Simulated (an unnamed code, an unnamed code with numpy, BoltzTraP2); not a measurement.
# GeCl2 (invented, CdI2 type): polar coupling, polarons and model mobilities

Estimate the carrier mobilities of GeCl2 (invented, CdI2 type) from masses, dielectric constants, phonons and deformation potentials. The cell was relaxed beforehand at this level; its volume lies 15.9 % over that of the starting entry.

Program: the unnamed code. Level of theory: DFT PBEsol, scalar-relativistic, plane waves, PAW. Results are calculated unless marked as measured.

## 1. Set-up

Symmetry: P-3m1, No. 164, trigonal system. Conventional cell: a = 3.851 Å, b = 3.851 Å, c = 6.280 Å, α = 90.00°, β = 90.00°, γ = 120.00°. Ge has 6 Cl at 2.66 Å nearest. Nearest to Cl lie 3 Ge at 2.66 Å. Farther neighbours and most contacts between anions are not listed.

## 2. Tight relaxation

The runs that follow take small differences, which need a base closer to rest than an ordinary relaxation gives.

input.yaml reads:

```yaml
crystal:
  lattice:
    - [3.8514637634, 0.0, 0.0]
    - [-1.9257318817, 3.3354654608, 0.0]
    - [0.0, 0.0, 6.2804608087]
  atoms:
    - { symbol: Ge, position: [0.0, 0.0, 0.0] }
    - { symbol: Cl, position: [0.3333333333, 0.6666666667, 0.2337975152] }
    - { symbol: Cl, position: [0.6666666667, 0.3333333333, 0.7662024848] }
kpoints:
  mp_grid: { grid: [9, 9, 6] }
hamiltonian:
  xc: pbesol
scf:
  occupations: { method: fixed }
output:
  forces: true
  stress: true
  eigenvalues: true
relax:
  adjacent_minimum: "off"
  f_tol: 0.001
  max_steps: 60
  cell: { stress_tol: 0.01 }
```

On the command line:

```
> dft run input.yaml --threads 2 --pin off --max-ram 5120MiB --backend cpu --events-out ev --progress --plain --runs-dir out
```

Numbers of over 12 decimals in the logs are rounded to 6 here.

What it wrote:

```text
Engine: dft, aarch64-unknown-linux-gnu
Pseudopotentials: kind: paw
Pseudopotential: Ge, paw, valence charge 14, recommended cutoff 420 eV (normal), Ge.paw
Pseudopotential: Cl, paw, valence charge 7, recommended cutoff 420 eV (normal), Cl.paw
Functional definition: PBEsol
  exchange = pbesol_x
  correlation = pbesol_c
Crystal: 3 atoms, lattice volume = 80.681 Å³
[...]
F+E_penalty+E_count = -6377.36920348 eV   max|allowed force component| = 1.371e-4 eV/Å   (the final SCF, on the basis selected at the relaxed cell)
  cell:  # Å, volume = 80.7176 Å³
    - [3.852139, 0, 0]
    - [-1.926070, 3.336051, 0]
    - [0, 0, 6.281069]
  atoms:
    - { symbol: Ge, position: [0, 0, 0] }
    - { symbol: Cl, position: [0.333333, 0.666667, 0.233613] }
    - { symbol: Cl, position: [0.666667, 0.333333, 0.766387] }
[key lines of the parts left out:]
SCF converged after 8 iterations
Free energy (F): -6377.369203 eV
Fermi energy:    2.787591 eV
P = ⅓ Tr σ = 0.0021 GPa (0.021 kbar)
```

Wall time 9.3 s (2 threads of Arm Neoverse V2, shared host); peak memory 0.39 GiB; 18 s of CPU time.

Little changed from the start: no atom moved by 0.005 Å and no cell edge by 0.1 %.

This step gave:

```yaml
free_energy: -6377.3692 eV
pressure: 0.002054 GPa
energy_per_atom: -2125.7897 eV
volume_per_atom: 26.91 Å³
vbm_k: 0.3333, 0.3333, -0.5
cbm_k: 0, 0, -0.5
gap_on_the_ground_state_mesh: 2.349 eV
direct_gap_on_the_ground_state_mesh: 2.743 eV
```

## 3. Curvature at the band edges

Central differences along 13 directions give the curvature at each extremum. Two step lengths are used, which the caption names.

input.yaml reads:

```yaml
crystal:
  lattice:
    - [3.8521394592, 0.0, 0.0]
    - [-1.9260697296, 3.3360506306, 0.0]
    - [0.0, 0.0, 6.2810693969]
  atoms:
    - { symbol: Ge, position: [0.0, 0.0, 0.0] }
    - { symbol: Cl, position: [0.3333333333, 0.6666666667, 0.2336128211] }
    - { symbol: Cl, position: [0.6666666667, 0.3333333333, 0.7663871789] }
kpoints:
  mp_grid: { grid: [9, 9, 6] }
hamiltonian:
  xc: pbesol
scf:
  occupations: { method: gaussian, width: 0.01 }
  n_extra_bands: 9
output:
  eigenvalues: true
  eigenstates:
    kpoints:
      - [0.0, 0.0, -0.5]
      - [0.004904696, -0.002452348, -0.5]
      - [0.0, 0.004247592, -0.5]
      - [0.0, 0.0, -0.492002694]
      - [0.003468144, 0.001269429, -0.5]
      - [0.003468144, -0.004737573, -0.5]
      - [0.003468144, -0.001734072, -0.494345051]
      - [0.003468144, -0.001734072, -0.505654949]
      [... 151 more points cut here ...]
checkpoint:
  read: start.run
  write: ck
  compress: false
  write_wavefunctions: false
  write_every: 100000
```

What it wrote:

```text
Warning: checkpoint.read: basis.xc_grid differs: saved 2, current 1 (points along each axis for each point of the dense box; where the key is left out runs that use forces, runs that use the stress, dielectric runs by a finite field, finite-displacement phonons, runs of phonons.displacement_patterns under a GGA or a meta-GGA, phonons by method: dfpt, dielectric runs by the response, runs on support functions, runs on [...]
[...]
--- Band table (eV; the first three rows and the last of 62) ---
  k-point 0: bands = [... 10 lower, 0.7904, 0.7904, 1.1248, 1.7275, 5.2732, 6.7317, 6.7317, 10.3224, ... 5 higher]
  k-point 1: bands = [... 10 lower, 0.8062, 0.8062, 0.8653, 1.9730, 5.2403, 6.7144, 6.7144, 10.4682, ... 5 higher]
  k-point 2: bands = [... 10 lower, 0.7143, 0.8275, 0.8275, 2.2753, 5.1724, 6.6803, 6.6803, 10.8495, ... 5 higher]
  k-point 61: bands = [... 10 lower, -0.8171, 0.8876, 0.8876, 2.7876, 7.0640, 7.0640, 7.7425, 11.6796, ... 5 higher]
[key lines of the parts left out:]
SCF converged after 3 iterations
Free energy (F): -6377.369233 eV
Fermi energy:    3.962337 eV
```

Elapsed: 5.8 s, on 2 threads; peak memory 0.39 GiB; 11 s of CPU time.

Numbers from this step:

| Property | Result |
| --- | --- |
| gap | 2.349 eV |
| least direct gap at the extrema | 2.743 eV |

Principal masses from central differences at 0.008 and 0.03 1/Å; none where several bands meet, where no mass tensor could be fitted or where the gap at the point is too small for a parabola; further search points (duplicates, points on the flank of a listed extremum, points without a mass tensor) are left out. Band extrema:

```csv
band,point,k1,k2,k3,valleys in the zone,degeneracy,E - E_VBM (eV),direct gap there (eV),m1 (m_e),m2 (m_e),m3 (m_e),DOS mass of one valley (m_e),conductivity mass (m_e),non-parabolicity (1/eV)
conduction,A,0,0,-0.5,1,1,2.349,2.743,0.345,0.345,2.73,0.688,0.487,-
valence,H,0.3333,0.3333,-0.5,2,1,0,4.276,1.25,1.25,1.73,1.39,1.38,-
```

The refined gap is 2.349 eV, within a few meV of the value on the ground-state mesh.

## 4. Deformation potentials

Levels of different cells share no zero. Differences between bands need none; single edges are taken against the potential at the nuclei and a deep semicore band.

This step: DFT PBEsol, scalar-relativistic, plane waves, PAW (unnamed code with numpy post-processing).

Numbers from this step:

| Property | Result |
| --- | --- |
| conduction volume potential | -1.638 eV, from the deepest semicore band |
| valence volume potential | 0.292 eV, from the deepest semicore band |
| longitudinal constants | 41.7, 41.7, 3.6 GPa, along x, y and z of the run's Cartesian frame, ions relaxed |
| modulus for uniform scaling (Voigt) | 12.7 GPa |
| bulk modulus | 3.5 GPa |
| volume deformation potential of the gap | -1.929 eV, dE_gap/dlnV |

Central differences at +-0.005; hydro per unit volume strain; mean over a degenerate set; potential at the nuclei: smooth potential under a Gaussian of 0.2 Å, mean over atoms; neither reference gives absolute potentials. Deformation, by row:

```csv
strain,band,point,kx (Å⁻¹),ky (Å⁻¹),kz (Å⁻¹),"dE/d(strain), from the electrostatic potential at the nuclei (eV)",the same from the deepest semicore band (eV),lowest branch less the mean (eV),highest branch less the mean (eV)
hydro,conduction,A,0,0,-0.5,-2.678,-1.638,-,-
hydro,valence,H,-1.087,0,-0.5,-0.749,0.292,-,-
xx,conduction,A,0,0,-0.5,-4.154,-2.686,-,-
xx,valence,H,-1.087,0,-0.5,-0.475,0.993,-,-
zz,conduction,A,0,0,-0.5,0.244,0.369,-,-
zz,valence,H,-1.087,0,-0.5,-1.2,-1.076,-,-
```

One per cent more volume, by uniform scaling, moves the gap of 2.35 eV by -19 meV.

## 5. Linear response at Γ

Polar scattering is set by the two dielectric constants and the longitudinal optical modes, which linear response at the zone centre gives.

This step: DFT PBEsol, scalar-relativistic, plane waves, PAW (unnamed code).

input.yaml, the sections that differ from step 3:

```yaml
scf:
  occupations: { method: fixed }
output:
  eigenvalues: true
phonons:
  method: dfpt
  dielectric: true
  rigid_motions: translations
# crystal, kpoints, hamiltonian: as in step 3
# checkpoint: removed
```

What it wrote:

```text
[...]
Crystal: 3 atoms, lattice volume = 80.718 Å³
Basis set: ecut = 420 eV, 1581 PW (Γ), exchange–correlation on 54×54×90 points (8 copies of the dense FFT grid, shifted against one another)
Bands: 18, of which v1, the nominal top of the filled ones, is band 14 counted from 1 (13 counted from 0)
Symmetry: 12 space group operations
k-points: 140 of 486 (irreducible under 2 space group operations, time reversal used)
[...]
optical modes at Γ + LO–TO along q̂ = [1.0000, 0.0000, 0.0000]:
      ω (cm⁻¹)  modes    IR ((D/Å)²/amu)
[...]
optical modes at Γ + LO–TO along q̂ = [0.0000, 1.0000, 0.0000]:
      ω (cm⁻¹)  modes    IR ((D/Å)²/amu)
[...]
optical modes at Γ + LO–TO along q̂ = [0.0000, 0.0000, 1.0000]:
      ω (cm⁻¹)  modes    IR ((D/Å)²/amu)
         51.52      2            23.1866
        159.10      2             0.0000
        197.17      1             0.0000
        258.64      1             1.1720
[key lines of the parts left out:]
SCF converged after 9 iterations
Free energy (F): -6377.369203 eV
Fermi energy:    2.787590 eV
```

Elapsed: 2 min, on 2 threads; peak memory 1.1 GiB; 3.9 min of CPU time.

Numbers from this step:

| Item | Value |
| --- | --- |
| point group | -3m |

ε∞:

```
5.18 0.00 0.00
0.00 5.18 0.00
0.00 0.00 3.09
```

ε₀ (ions relaxed, fixed cell):

```
120.6   0.0   0.0
  0.0 120.6   0.0
  0.0   0.0   3.6
```

Born charge (rows field, columns displacement) (e), principal values of the symmetric part by kind of site:

```csv
atom,atoms with these values,low,middle,high,mean
Ge1,1,1.35,4.25,4.25,3.28
Cl2,2,-2.12,-2.12,-0.68,-1.64
```

In full for Cl2:

```
-2.12  0.00  0.00
 0.00 -2.12  0.00
 0.00  0.00 -0.68
```

Transverse modes. Lines of the infrared spectrum (strongest = 100):

```csv
position (cm⁻¹),label,"IR intensity ((D/A)^2/amu), degenerate modes summed, relative"
52,Eu,100
159,Eg,0.0
197,A1g,0.0
238,A2u,5.1
```

No LO-TO term; unit eigenvectors of the mass-weighted matrix. The modes at Γ (shares of kinetic energy by element, %):

```csv
mode,frequency (cm⁻¹),symmetry,Ge %,Cl %
1,0.0,-,51,49
2,0.0,-,51,49
3,0.0,-,51,49
4,51.5,Eu,49,51
5,51.5,Eu,49,51
6,159.1,Eg,0,100
7,159.1,Eg,0,100
8,197.2,A1g,0,100
9,238.5,A2u,49,51
```

Displacements in mode 5 (51.5 cm⁻¹), the largest set to 1:
```
Ge1  0.00  0.98  0.00
Cl2  0.00 -1.00  0.00
Cl3  0.00 -1.00  0.00
```

Displacements in mode 7 (159.1 cm⁻¹), the largest set to 1:
```
Ge1  0.00  0.00  0.00
Cl2  0.00 -1.00  0.00
Cl3  0.00  1.00  0.00
```

The ions raise the dielectric constant from 4.48 to 81.6, as means over the axes. At Γ itself the modes leave out the LO-TO term; with it the longitudinal polar modes lie above their transverse partners.

## 6. Models fed with these numbers

The masses and dielectric data now enter closed formulas: Feynman's polaron for polar coupling.

This step: DFT PBEsol, scalar-relativistic, plane waves, PAW (unnamed code with numpy post-processing).

Numbers from this step:

* electron hydrogenic level: 0.995 meV, effective-mass donor or acceptor, conductivity mass and static constant
* electron bohr radius: 88.7 Å
* hole hydrogenic level: 2.81 meV, effective-mass donor or acceptor, conductivity mass and static constant
* hole bohr radius: 31.3 Å
* Wannier exciton binding: 244, 0.735 meV, with eps_inf and with eps_static

Isotropic Froehlich model, one effective LO mode; binding, v, w, mass and radius near 0 K, while the mobility takes v and w at 300 K. Polarons, by row:

```csv
carrier,Froehlich alpha,alpha hw (meV),Feynman binding energy (meV),v,w,model mass v²/w² (band masses),radius (Å),Hellwarth mobility at 300 K (cm²/Vs)
electron,3.65,114,121,3.54,2.38,2.21,16.6,9.52
hole,5.2,162,179,4.13,2.03,4.15,9.15,1.53
```

Polar modes alone. Electron mobility, Hellwarth polaron against temperature:

```csv
temperature (K),"electron mobility, Hellwarth polaron (cm²/Vs)"
100,54.5
150,21.4
200,14
300,9.52
400,7.99
500,7.2
700,6.31
```

Polar modes alone. The hole mobility, Hellwarth polaron by temperature:

```csv
temperature (K),"hole mobility, Hellwarth polaron (cm²/Vs)"
100,8.88
150,3.34
200,2.16
300,1.53
400,1.35
500,1.27
700,1.18
```

Formulas: α = (e²/4πε₀ħ)(1/ε∞ − 1/ε₀)√(m/2ħω) with the density-of-states mass of one valley; Feynman's variational v and w at temperature (Ōsaka), with Hellwarth's mobility on the conductivity mass; acoustic rate ∝ D² kT g(E)/C; Brooks–Herring impurities; elastic rates added at each energy, and the polar term solved with its in-scattering on Rode's ladder of energies E ± ħω; hydrogenic level 13.6 eV · m/ε₀² on the conductivity mass.

The models took:

| Item | Value |
| --- | --- |
| masses from | DFT PBEsol, scalar-relativistic, plane waves, PAW  |
| coupling from | DFT PBEsol, scalar-relativistic, plane waves, PAW  |
| ε∞ | 4.482  |
| ε static | 81.61  |
| LO energy | 31.24 meV, effective (Hellwarth-Biaggio B) |
| longitudinal modulus | 29 GPa |
| potential reference | deepest semicore band  |
| electron DOS mass | 0.688 m_e, one valley and band |
| electron conductivity mass | 0.487 m_e |
| electron valleys or bands | 1  |
| hole DOS mass | 1.39 m_e, one valley and band |
| hole conductivity mass | 1.38 m_e |
| hole valleys or bands | 2  |

## 7. What came out

| Quantity | Value |
| --- | --- |
| electron polaron | α = 3.65, binding 121 meV, Hellwarth mobility (polar modes) 9.52 cm²/Vs at 300 K |
| hole polaron | α = 5.2, binding 179 meV, Hellwarth mobility (polar modes) 1.53 cm²/Vs at 300 K |
| electron hydrogenic level | 0.995 meV, effective-mass donor or acceptor, conductivity mass and static constant |
| electron bohr radius | 88.7 Å |
| hole hydrogenic level | 2.81 meV, effective-mass donor or acceptor, conductivity mass and static constant |
| hole bohr radius | 31.3 Å |
| Wannier exciton binding | 244, 0.735 meV, with eps_inf and with eps_static |

What this shows: Both carriers couple with intermediate strength, and form large polarons of raised mass. No relaxation-time mobility is given for the electron: its polar coupling is too strong for a scattering picture. No relaxation-time mobility is given for the hole: its polar coupling is too strong for a scattering picture. The continuum model cannot tell whether a carrier traps itself on a few atoms, as holes do in many halides and oxides. The masses differ strongly by direction, which one averaged mobility hides. These are closed-form models on parabolic, isotropic bands, good for trends. They leave out intervalley, optical deformation and piezoelectric scattering, so where polar coupling is weak the mobilities can be several times too high, for holes up to ten times. Semilocal functionals usually give gaps that are too small, and light masses that are too light along with them. Spin–orbit coupling is left out, which can shift and split bands of the heavier elements. The structure was built on a prototype and is not known to exist; its stability against other structures was not tested. If the crystal is layered, the relaxed spacing and all that follows from it lack the dispersion forces that bind the layers.

[Launcher and loader lines and one remark on files are left out of these logs.]

[Logs are printed without paths, hosts, clocks, repeated set-up lines and the standing remarks that a program may print on its own settings, such as how far it seeks lower states.]

[Hosts, paths, dates, database ids (printed as entryN), source tags and the programs' standing remarks are cut or masked in the printed files.]
